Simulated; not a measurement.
# Barriers and T(E) in SiC/AlN/HfB2, part 2 of 5

Aim: where the metal's Fermi level sits in the semiconductor's gap in SiC/AlN/HfB2, and what the stack passes. The semiconductor is SiC zinc blende(111), undoped, with its far face capped by hydrogen, and the metal is HfB2 AlB2(0001), with AlN wurtzite(0001) between them (whole bilayers). After relaxation the nearest pair at the metal is B–Al at 2.67 Å, at a slant. The common net has a side of 3.114 Å, which strains the semiconductor by +0.5 %, the layer between by -0.5 % and the metal by -1.1 %, against typed lattice constants near PBE's. The first steps treat the bulk crystals alone.

PBE DFT, plane waves, PAW files (the session's first sound run).

So far: Starting point; The strained electrode, 6 atoms, electrode SiC zinc blende(111).

## 3. Layer spacing of the electrode, 3 atoms, electrode HfB2 AlB2(0001)

System of this step: HfB2. The structure is hexagonal, space group P6/mmm (No. 191). Conventional cell: a = 3.114 Å, b = 3.114 Å, c = 3.518 Å, α = 90.00°, β = 90.00°, γ = 120.00°. Nearest to Hf lie 12 B at 2.52 Å. Nearest to B lie 3 B at 1.80 Å and 6 Hf at 2.52 Å. Farther neighbours are not listed.

The electrode is held to the junction's net and relaxed along the normal; its spacing is used for the ideal lead layers.

Contents of input.yaml:

```yaml
crystal:
  lattice:
    - [3.114, 0.0, 0.0]
    - [-1.557, 2.6968031074, 0.0]
    - [0.0, 0.0, 3.51792]
  atoms:
    - { symbol: Hf, position: [0.0, 0.0, 0.0] }
    - { symbol: B, position: [0.3333333333, 0.6666666667, 0.5] }
    - { symbol: B, position: [0.6666666667, 0.3333333333, 0.5] }
kpoints:
  mp_grid: { grid: [12, 12, 9] }
scf:
  occupations: { method: fermi_dirac, width: 0.1 }
  max_iter: 150
hamiltonian:
  xc: pbe
relax:
  f_tol: 0.01
  max_steps: 40
  cell: { fix: [a, b, angles] }
```

Command:

```
> dft run input.yaml --threads 4 --pin off --max-ram 16384MiB --backend cpu --events-out ev --progress --plain --runs-dir out
```

Numbers of over 12 decimals in the logs are rounded to 6 here.

What it wrote:

```text
[...]
Crystal: 3 atoms, lattice volume = 29.543 Å³
Basis set: ecut = 420 eV, 563 PW (Γ), exchange–correlation on 48×48×48 points (8 copies of the dense FFT grid, shifted against one another)
Bands: 20, of which v1, the nominal top of the filled ones, is band 16 counted from 1 (15 counted from 0)
Symmetry: 24 space group operations
[...]
k-points: 95 of 1296
[...]
SCF iter   1: F=—  HF=-16036.210472 eV  |F-HF|=—  |Δ(HF+E_count)|=         —  Δρ=1.64e-3  dr2=9.75e-4  ethr=1.77e-3  ⟨swp⟩=4.0  Hψ=7353  notcnv=0
[...]
SCF iter   6: F=-16036.210140 eV  HF=-16036.210140 eV  |F-HF|=2.83e-9  |Δ(HF+E_count)|=   1.22e-8  Δρ=3.56e-6  dr2=3.99e-9  ethr=1.53e-10  ⟨swp⟩=2.7  Hψ=7090  notcnv=0
SCF 1 converged in 6 iterations: F = -16036.210140 eV  dr2 = 3.99e-9
[...]
relax step   1: F+E_penalty+E_count = -16036.21013953 eV  Δ(F+E_penalty+E_count) = +0.000e0 eV  max|allowed force component| = 1.665e-16 eV/Å  Δτ_max = 0.0000 Å  P = +3.296 GPa  Ω = 29.543 Å³  fix = [a, b, alpha, beta, gamma]  reactions: a +5.704, b +5.704 GPa  (6 SCF iters, dr2 threshold 1.00e-7 eV, accepted)
Crystal: 3 atoms, lattice volume = 29.376 Å³
[...]
SCF iter   5: F=-16036.210551 eV  HF=-16036.210551 eV  |F-HF|=3.86e-9  |Δ(HF+E_count)|=   3.57e-8  Δρ=9.45e-6  dr2=6.50e-9  ethr=9.37e-10  ⟨swp⟩=4.1  Hψ=6737  notcnv=0
SCF 2 converged in 5 iterations: F = -16036.210551 eV  dr2 = 6.50e-9
relax step   2: F+E_penalty+E_count = -16036.21055068 eV  Δ(F+E_penalty+E_count) = -4.112e-4 eV  max|allowed force component| = 3.331e-16 eV/Å  Δτ_max = 0.0000 Å  P = +4.653 GPa  Ω = 29.376 Å³  energy of the carried Pulay correction = +1.882e-4 eV  fix = [a, b, alpha, beta, gamma]  reactions: a +6.426, b +6.426 GPa  (5 SCF iters, dr2 threshold 3.00e-7 eV, accepted)
Crystal: 3 atoms, lattice volume = 29.447 Å³
[...]
SCF iter   4: F=-16036.210710 eV  HF=-16036.210710 eV  |F-HF|=3.00e-8  |Δ(HF+E_count)|=   3.64e-8  Δρ=1.86e-5  dr2=5.07e-8  ethr=9.37e-10  ⟨swp⟩=4.0  Hψ=6820  notcnv=0
SCF 3 converged in 4 iterations: F = -16036.210710 eV  dr2 = 5.07e-8
relax step   3: F+E_penalty+E_count = -16036.21071025 eV  Δ(F+E_penalty+E_count) = -1.596e-4 eV  max|allowed force component| = 1.480e-16 eV/Å  Δτ_max = 0.0000 Å  P = +4.075 GPa  Ω = 29.447 Å³  energy of the carried Pulay correction = +1.088e-4 eV  fix = [a, b, alpha, beta, gamma]  reactions: a +6.118, b +6.118 GPa  (4 SCF iters, dr2 threshold 3.00e-7 eV, accepted)
[...]
SCF iter   5: F=-16036.210612 eV  HF=-16036.210612 eV  |F-HF|=1.82e-11  |Δ(HF+E_count)|=  3.64e-12  Δρ=1.66e-7  dr2=1.21e-11  ethr=1.00e-12  ⟨swp⟩=5.2  Hψ=8382  notcnv=0
SCF 4 converged in 5 iterations: F = -16036.210612 eV  dr2 = 1.21e-11
relax step   4: F+E_penalty+E_count = -16036.21061168 eV  Δ(F+E_penalty+E_count) = +9.857e-5 eV  max|allowed force component| = 1.912e-16 eV/Å  Δτ_max = 0.0000 Å  P = +4.071 GPa  Ω = 29.447 Å³  fix = [a, b, alpha, beta, gamma]  reactions: a +6.116, b +6.116 GPa  stress off target by 1.84e-2 GPa on what of the cell is left free  SCF on the basis re-selected at this cell (its energy is not comparable with the rows above)  (5 SCF iters)
basis re-selected at this cell: Δ(F+E_penalty+E_count) = +9.857e-5 eV, ΔP = -0.004 GPa vs the last step (what re-selecting the basis moved, of the pressure what is left beyond the Pulay correction that the steps carried, after the strain that the cell walked since its last selection, with what the two solves' SCF thresholds leave and, on support functions, any second-order correction that the steps lacked; it is no m [...]
SCF converged after 5 iterations
Free energy (F): -16036.210612 eV
[...]
Internal energy: -16036.203121 eV  (E = F + TS)
E sigma→0 (E₀):  -16036.206867 eV
Entropy (-TS):   -0.007490 eV (-2.497 meV/atom)
Fermi energy:    20.773648 eV
[...]
--- Stress (GPa, compression-positive) ---
        6.115794       0.000000      -0.000000
        0.000000       6.115794      -0.000000
       -0.000000      -0.000000      -0.018425
  P = ⅓ Tr σ = 4.0711 GPa (40.711 kbar)
--- Relaxed structure (3 steps of the walk, 3 accepted, 1 SCFs on fresh bases) ---
[...]
cell:  # Å, volume = 29.4465 Å³
    - [3.114000, 0, 0.0]
    - [-1.557000, 2.696803, 0.0]
    - [0.0, 0.0, 3.506439]
  atoms:
    - { symbol: Hf, position: [0, 0, 0] }
    - { symbol: B, position: [0.333333, 0.666667, 0.500000] }
    - { symbol: B, position: [0.666667, 0.333333, 0.500000] }
```

Run time: 3 s. Hardware: 4 threads of Arm Neoverse V1, shared host; peak memory 0.37 GiB.

Relaxation path:

| step | energy less that of the first step (eV) | largest force component (eV/Å) | pressure (GPa) | volume (Å³) |
| --- | --- | --- | --- | --- |
| 1 | 0.0000 | 0.0000 | 3.30 | 29.54 |
| 2 | -0.0004 | 0.0000 | 4.65 | 29.38 |
| 3 | -0.0006 | 0.0000 | 4.08 | 29.45 |
| 4* | -0.0005 | 0.0000 | 4.07 | 29.45 |

Relaxation steps marked * repeat the geometry before them on a plane-wave basis chosen anew for their cell, so energy and pressure can jump there.

Forces are held to the 24 operations that the run works with; a distortion that breaks them can't arise in this run.

| conventional cell, symmetrised | before | after | change |
| --- | --- | --- | --- |
| a (Å) | 3.114 | 3.114 | +0.0 % |
| b (Å) | 3.114 | 3.114 | +0.0 % |
| c (Å) | 3.518 | 3.506 | -0.3 % |
| volume (Å³/atom) | 9.85 | 9.82 | -0.3 % |

Final coordinates:

```
Hf B
1.0
     3.11400    0.00000    0.00000
    -1.55700    2.69680    0.00000
     0.00000    0.00000    3.50644
Hf B
1 2
Direct
  0.00000 0.00000 0.00000
  0.33333 0.66667 0.50000
  0.66667 0.33333 0.50000
```

This step gave:

| Property | Result |
| --- | --- |
| free energy | -16036.2106 eV |
| Fermi energy | 20.77 eV |
| pressure | 4.071 GPa |

## 4. Relaxing the interfaces

System of this step: SiC/AlN/HfB2. The cell holds 23 atoms: 3 C, 3 Si, 4 N, 4 Al, 6 B, 2 Hf and 1 H. Cell: a = 3.114 Å, b = 3.114 Å, c = 39.825 Å, α = 90.0°, β = 90.0°, γ = 120.0°. Vacuum lies along c.

The bonds at the contact set its dipole, and with it the barrier heights, so the interface is relaxed first in a short slab. The dipole correction removes the field between the unlike outer faces.

Contents of input.yaml:

```yaml
crystal:
  lattice:
    - [3.114, 0.0, 0.0]
    - [-1.557, 2.6968031074, 0.0]
    - [0.0, 0.0, 39.8253534647]
  atoms:
    - { symbol: C, position: [0.0, 0.0, 0.2008770621] }
    - { symbol: Si, position: [0.33333333, 0.66666667, 0.2166908003] }
    - { symbol: C, position: [0.33333333, 0.66666667, 0.264132015] }
    - { symbol: Si, position: [0.66666667, 0.33333333, 0.2799457532] }
    - { symbol: C, position: [0.66666667, 0.33333333, 0.3273869679] }
    - { symbol: Si, position: [0.0, 0.0, 0.3432007061] }
    - { symbol: "N", position: [0.0, 0.0, 0.3901557193] }
    - { symbol: Al, position: [0.33333333, 0.66666667, 0.4050828845] }
    - { symbol: "N", position: [0.33333333, 0.66666667, 0.453406419] }
    - { symbol: Al, position: [0.0, 0.0, 0.4683335841] }
    - { symbol: "N", position: [0.0, 0.0, 0.5166571186] }
    - { symbol: Al, position: [0.33333333, 0.66666667, 0.5315842837] }
    - { symbol: "N", position: [0.33333333, 0.66666667, 0.5799078182] }
    - { symbol: Al, position: [0.0, 0.0, 0.5948349833] }
    - { symbol: B, position: [0.33333333, 0.66666667, 0.6224555794] }
    - { symbol: B, position: [0.66666667, 0.33333333, 0.6224555794] }
    - { symbol: Hf, position: [0.0, 0.0, 0.666622419] }
    - { symbol: B, position: [0.33333333, 0.66666667, 0.7107892587] }
    - { symbol: B, position: [0.66666667, 0.33333333, 0.7107892587] }
    - { symbol: Hf, position: [0.0, 0.0, 0.7549560983] }
    - { symbol: B, position: [0.33333333, 0.66666667, 0.7991229379] }
    - { symbol: B, position: [0.66666667, 0.33333333, 0.7991229379] }
    - { symbol: H, position: [0.0, 0.0, 0.173256466] }
kpoints:
  mp_grid: { grid: [8, 8, 1] }
scf:
  occupations: { method: fermi_dirac, width: 0.1 }
  max_iter: 150
hamiltonian:
  xc: pbe
efield:
  axis: 3
  dipole_correction: true
relax:
  f_tol: 0.04
  max_steps: 60
output:
  forces: true
```

What it wrote:

```text
[...]
Crystal: 23 atoms, lattice volume = 334.447 Å³
Basis set: ecut = 420 eV, 6457 PW (Γ), exchange–correlation on 48×48×540 points (8 copies of the dense FFT grid, shifted against one another)
Bands: 87, of which v1, the nominal top of the filled ones, is band 64 counted from 1 (63 counted from 0)
Symmetry: 6 space group operations
[...]
k-points: 10 of 64 (time reversal used)
[...]
SCF iter   1: F=—  HF=-38752.431363 eV  |F-HF|=—  |Δ(HF+E_count)|=         —  Δρ=5.78e-3  dr2=6.21e0  ethr=1.77e-3  p=-0.162 e·Å  D=-8.75e-2 V/Å  ΔV_dip=3.48 eV  dr2_dipole=4.71e0  V_vac-E_F(+/−)=5.98/2.48 eV  ⟨swp⟩=9.4  Hψ=5141  notcnv=0  defer=37
efield: sawtooth ramp at fractional position 0.9362 (placed from the atoms, in the widest stretch of the axis that holds none; the zero of the levels goes with the place), width 0.1000; the density the first Hamiltonian is built on has a dipole p = -0.162 e·Å; the dipole correction subtracts the counter field D = -8.75e-2 V/Å, which shifts the + side's vacuum level by +3.48 eV against the − side's; the planar-averaged density in the ramp window peaks in size at 1.0e-4 e/Å³
[...]
SCF iter   2: F=—  HF=-38752.482188 eV  |F-HF|=—  |Δ(HF+E_count)|=   5.08e-2  Δρ=7.65e-3  dr2=1.21e1  ethr=1.77e-3  p=-0.128 e·Å  D=-6.93e-2 V/Å  ΔV_dip=2.76 eV  dr2_dipole=6.98e0  V_vac-E_F(+/−)=6.29/3.54 eV  ⟨swp⟩=3.5  Hψ=1303  notcnv=0  defer=111
[...]
SCF iter   8: F=-38752.242874 eV  HF=-38752.242921 eV  |F-HF|=4.67e-5  |Δ(HF+E_count)|=   5.01e-7  Δρ=2.78e-5  dr2=3.02e-5  ethr=3.15e-8  p=-0.182 e·Å  D=-9.86e-2 V/Å  ΔV_dip=3.93 eV  dr2_dipole=1.95e-5  V_vac-E_F(+/−)=6.20/2.27 eV  ⟨swp⟩=4.0  Hψ=3379  notcnv=0
SCF 1 converged in 8 iterations: F = -38752.242874 eV  dr2 = 3.02e-5
[...]
relax step   1: F+E_penalty+E_count = -38752.24287417 eV  Δ(F+E_penalty+E_count) = +0.000e0 eV  max|allowed force component| = 6.065e0 eV/Å  Δτ_max = 0.0000 Å  (8 SCF iters, dr2 threshold 4.00e-5 eV, accepted)
[...]
SCF iter   1: F=—  HF=-38753.936176 eV  |F-HF|=—  |Δ(HF+E_count)|=         —  Δρ=1.10e-2  dr2=2.02e0  ethr=1.60e-3  p=-0.182 e·Å  D=-9.86e-2 V/Å  ΔV_dip=3.93 eV  dr2_dipole=6.15e-2  V_vac-E_F(+/−)=6.17/2.25 eV  ⟨swp⟩=1.0  Hψ=3738  notcnv=0  defer=96
efield: sawtooth ramp at fractional position 0.9362 (handed on by an earlier solve), width 0.1000; the density the first Hamiltonian is built on has a dipole p = -0.182 e·Å; the dipole correction subtracts the counter field D = -9.86e-2 V/Å, which shifts the + side's vacuum level by +3.93 eV against the − side's; the planar-averaged density in the ramp window peaks in size at 2.8e-6 e/Å³
[...]
SCF iter   2: F=—  HF=-38753.806618 eV  |F-HF|=—  |Δ(HF+E_count)|=   1.30e-1  Δρ=6.96e-3  dr2=4.31e-1  ethr=1.59e-3  p=-0.219 e·Å  D=-1.19e-1 V/Å  ΔV_dip=4.72 eV  dr2_dipole=3.40e-4  V_vac-E_F(+/−)=6.06/1.34 eV  ⟨swp⟩=3.8  Hψ=1781  notcnv=0  defer=97
[...]
SCF iter   8: F=-38753.695456 eV  HF=-38753.695481 eV  |F-HF|=2.50e-5  |Δ(HF+E_count)|=   1.02e-5  Δρ=3.42e-5  dr2=2.24e-5  ethr=7.87e-8  p=-0.184 e·Å  D=-9.95e-2 V/Å  ΔV_dip=3.96 eV  dr2_dipole=4.60e-6  V_vac-E_F(+/−)=6.03/2.07 eV  ⟨swp⟩=3.8  Hψ=3348  notcnv=0
SCF 2 converged in 8 iterations: F = -38753.695456 eV  dr2 = 2.24e-5
relax step   2: F+E_penalty+E_count = -38753.69545567 eV  Δ(F+E_penalty+E_count) = -1.453e0 eV  max|allowed force component| = 2.594e0 eV/Å  Δτ_max = 0.1948 Å  (8 SCF iters, dr2 threshold 1.00e-4 eV, accepted)
[...]
SCF iter   8: F=-38754.482577 eV  HF=-38754.482586 eV  |F-HF|=9.12e-6  |Δ(HF+E_count)|=   5.18e-6  Δρ=3.80e-5  dr2=1.44e-5  ethr=7.62e-8  p=-0.186 e·Å  D=-1.01e-1 V/Å  ΔV_dip=4.00 eV  dr2_dipole=2.29e-7  V_vac-E_F(+/−)=5.98/1.97 eV  ⟨swp⟩=4.6  Hψ=2648  notcnv=0
SCF 3 converged in 8 iterations: F = -38754.482577 eV  dr2 = 1.44e-5
relax step   3: F+E_penalty+E_count = -38754.48257684 eV  Δ(F+E_penalty+E_count) = -7.871e-1 eV  max|allowed force component| = 2.884e0 eV/Å  Δτ_max = 0.1943 Å  (8 SCF iters, dr2 threshold 1.00e-4 eV, accepted)
[...]
relax step   4: F+E_penalty+E_count = -38755.11654091 eV  Δ(F+E_penalty+E_count) = -6.340e-1 eV  max|allowed force component| = 2.187e0 eV/Å  Δτ_max = 0.1938 Å  (8 SCF iters, dr2 threshold 1.00e-4 eV, accepted)
[...]
relax step   5: F+E_penalty+E_count = -38755.49595849 eV  Δ(F+E_penalty+E_count) = -3.794e-1 eV  max|allowed force component| = 5.958e-1 eV/Å  Δτ_max = 0.1986 Å  (6 SCF iters, dr2 threshold 1.00e-4 eV, accepted)
[...]
relax step   6: F+E_penalty+E_count = -38755.69730689 eV  Δ(F+E_penalty+E_count) = -2.013e-1 eV  max|allowed force component| = 5.472e-1 eV/Å  Δτ_max = 0.2000 Å  (11 SCF iters, dr2 threshold 2.63e-5 eV, accepted)
[...]
relax step   7: F+E_penalty+E_count = -38755.60983841 eV  Δ(F+E_penalty+E_count) = +8.747e-2 eV  max|allowed force component| = 2.022e0 eV/Å  Δτ_max = 0.1769 Å  (9 SCF iters, dr2 threshold 2.22e-5 eV, rejected (line search))
[...]
relax step   8: F+E_penalty+E_count = -38755.73888842 eV  Δ(F+E_penalty+E_count) = -4.158e-2 eV  max|allowed force component| = 8.420e-2 eV/Å  Δτ_max = 0.0860 Å  (11 SCF iters, accepted)
[...]
relax step   9: F+E_penalty+E_count = -38755.74419881 eV  Δ(F+E_penalty+E_count) = -5.310e-3 eV  max|allowed force component| = 4.353e-2 eV/Å  Δτ_max = 0.0515 Å  (10 SCF iters, accepted)
SCF iter   1: F=—  HF=-38755.744595 eV  |F-HF|=—  |Δ(HF+E_count)|=         —  Δρ=2.60e-4  dr2=5.44e-4  ethr=4.51e-6  p=-0.186 e·Å  D=-1.01e-1 V/Å  ΔV_dip=4.02 eV  dr2_dipole=1.13e-4  V_vac-E_F(+/−)=6.01/1.99 eV  ⟨swp⟩=2.2  Hψ=1639  notcnv=0  defer=114
[...]
SCF iter   7: F=-38755.744297 eV  HF=-38755.744297 eV  |F-HF|=2.17e-8  |Δ(HF+E_count)|=   2.17e-8  Δρ=1.68e-6  dr2=4.43e-8  ethr=7.87e-11  p=-0.187 e·Å  D=-1.01e-1 V/Å  ΔV_dip=4.02 eV  dr2_dipole=4.62e-9  V_vac-E_F(+/−)=6.01/1.99 eV  ⟨swp⟩=5.0  Hψ=3015  notcnv=0
[...]
SCF 10 converged in 7 iterations: F = -38755.744297 eV  dr2 = 4.43e-8
relax step  10: F+E_penalty+E_count = -38755.74429676 eV  Δ(F+E_penalty+E_count) = -9.794e-5 eV  max|allowed force component| = 2.285e-2 eV/Å  Δτ_max = 0.0041 Å  (7 SCF iters, accepted)
SCF converged after 7 iterations
Free energy (F): -38755.744297 eV
[...]
Internal energy: -38755.621620 eV  (E = F + TS)
E sigma→0 (E₀):  -38755.682958 eV
Entropy (-TS):   -0.122677 eV (-5.334 meV/atom)
Fermi energy:    7.327391 eV
Dipole field:    D = -0.101046 V/Å  (p = -0.186760 e·Å, saw-weighted, corrected)
Work function:   Φ+ = 6.0097 eV   Φ− = 1.9857 eV
Levels:          The Fermi level and band energies are counted from a zero that moves with the ramp; work functions are not
Vacuum region:   at the solve's end the planar-averaged density reaches 1.23e-5 e/Å³ inside the ramp window [0.9133, 0.0635] (bound 1e-5 e/Å³)
[...]
--- Forces (eV/Å), atoms counted from 1 ---
  atom   1  C     -0.00000000    -0.00000000     0.00425961
  atom   2  Si     0.00000000     0.00000000    -0.00783410
  atom   3  C     -0.00000000    -0.00000000     0.00964314
  atom   4  Si     0.00000000     0.00000000    -0.01046003
  atom   5  C     -0.00000000    -0.00000000     0.01273207
  atom   6  Si     0.00000000     0.00000000    -0.02284303
  atom   7  N     -0.00000000    -0.00000000     0.01930493
  atom   8  Al     0.00000000     0.00000000    -0.00382523
  atom   9  N     -0.00000000     0.00000000    -0.00096926
  atom  10  Al    -0.00000000    -0.00000000    -0.00276917
  atom  11  N      0.00000000     0.00000000     0.00106608
  atom  12  Al     0.00000000     0.00000000    -0.00949265
  atom  13  N      0.00000000     0.00000000     0.01637800
  atom  14  Al    -0.00000000    -0.00000000     0.01245221
  atom  15  B     -0.00000000    -0.00000000    -0.02164089
  atom  16  B      0.00000000     0.00000000     0.00000281
  atom  17  Hf    -0.00000000    -0.00000000     0.00672614
  atom  18  B     -0.00000000    -0.00000000     0.00125130
  atom  19  B      0.00000000     0.00000000     0.00293271
  atom  20  Hf    -0.00000000    -0.00000000    -0.00247036
  atom  21  B     -0.00000000    -0.00000000    -0.00085196
  atom  22  B      0.00000000     0.00000000    -0.00024831
  atom  23  H      0.00000000     0.00000000    -0.00325504
  max |Σ_I F_I| component: 8.90e-5 eV/Å
--- Relaxed structure (10 steps of the walk, 9 accepted, 0 SCFs on fresh bases) ---
  F+E_penalty+E_count = -38755.74429676 eV   max|allowed force component| = 2.285e-2 eV/Å
  atoms:
    - { symbol: C, position: [4.712972874319384e-17, -1.5145764903786008e-17, 0.193274] }
    - { symbol: Si, position: [0.333333, 0.666667, 0.208094] }
    - { symbol: C, position: [0.333333, 0.666667, 0.255776] }
    - { symbol: Si, position: [0.666667, 0.333333, 0.271186] }
    - { symbol: C, position: [0.666667, 0.333333, 0.319216] }
    - { symbol: Si, position: [4.4666340252246064e-17, -1.5145764903786017e-17, 0.333863] }
    - { symbol: N, position: [4.2536383417358786e-17, -1.5145764903786017e-17, 0.379318] }
    - { symbol: Al, position: [0.333333, 0.666667, 0.396301] }
    - { symbol: N, position: [0.333333, 0.666667, 0.443087] }
    - { symbol: Al, position: [4.630851652875693e-17, -1.5145764903786024e-17, 0.460152] }
    - { symbol: N, position: [4.413186961009306e-17, -1.514576490378602e-17, 0.506943] }
    - { symbol: Al, position: [0.333333, 0.666667, 0.523951] }
    - { symbol: N, position: [0.333333, 0.666667, 0.570818] }
    - { symbol: Al, position: [5.0399275226251906e-17, -1.5145764903786036e-17, 0.589535] }
    - { symbol: B, position: [0.333333, 0.666667, 0.640105] }
    - { symbol: B, position: [0.666667, 0.333333, 0.638965] }
    - { symbol: Hf, position: [8.11510646776294e-17, -1.5145764903785746e-17, 0.682980] }
    - { symbol: B, position: [0.333333, 0.666667, 0.727157] }
    - { symbol: B, position: [0.666667, 0.333333, 0.727198] }
    - { symbol: Hf, position: [8.204462035263754e-17, -1.5145764903786057e-17, 0.771943] }
    - { symbol: B, position: [0.333333, 0.666667, 0.813201] }
    - { symbol: B, position: [0.666667, 0.333333, 0.813206] }
    - { symbol: H, position: [4.690600859664866e-17, -1.5145764903786008e-17, 0.165496] }
```

It took 86 s on 4 threads; peak memory 1.1 GiB.

This run has no spin polarisation although its electron count is odd.

Step by step:

| step | energy less that of the first step (eV) | largest force component (eV/Å) |
| --- | --- | --- |
| 1 | 0.0000 | 6.0650 |
| 2 | -1.4526 | 2.5938 |
| 3 | -2.2397 | 2.8843 |
| 4 | -2.8737 | 2.1873 |
| 5 | -3.2531 | 0.5958 |
| 6 | -3.4544 | 0.5472 |
| 7 | -3.3670 | 2.0223 |
| 8 | -3.4960 | 0.0842 |
| 9 | -3.5013 | 0.0435 |
| 10 | -3.5014 | 0.0228 |

Relaxation step 7 was tried and not accepted.

Forces are held to the 6 operations that the run works with; a distortion that breaks them can't arise in this run.

The atoms that moved most (Å):

| atom | dx | dy | dz | length |
| --- | --- | --- | --- | --- |
| B15 | 0.000 | 0.000 | 0.703 | 0.703 |
| Hf20 | 0.000 | 0.000 | 0.677 | 0.677 |
| B16 | 0.000 | 0.000 | 0.657 | 0.657 |
| B19 | 0.000 | 0.000 | 0.653 | 0.653 |
| B18 | 0.000 | 0.000 | 0.652 | 0.652 |
| Hf17 | 0.000 | 0.000 | 0.651 | 0.651 |
| B22 | 0.000 | 0.000 | 0.561 | 0.561 |
| B21 | 0.000 | 0.000 | 0.561 | 0.561 |

Numbers from this step:

* free energy: -38755.7443 eV
* Fermi energy: 7.327 eV

The largest force component on a free atom ends at 0.023 eV/Å. At one or more of this run's solves the program warned of density in the dipole ramp over its bound, where dipole, forces and levels can be off.

(Part 2 of 5 ends here.)

[Logs are printed without paths, hosts, clocks, repeated set-up lines and the standing remarks that a program may print on its own settings, such as how far it seeks lower states.]

[Hosts, paths, dates, database ids (printed as entryN), source tags and the programs' standing remarks are cut or masked in the printed files.]
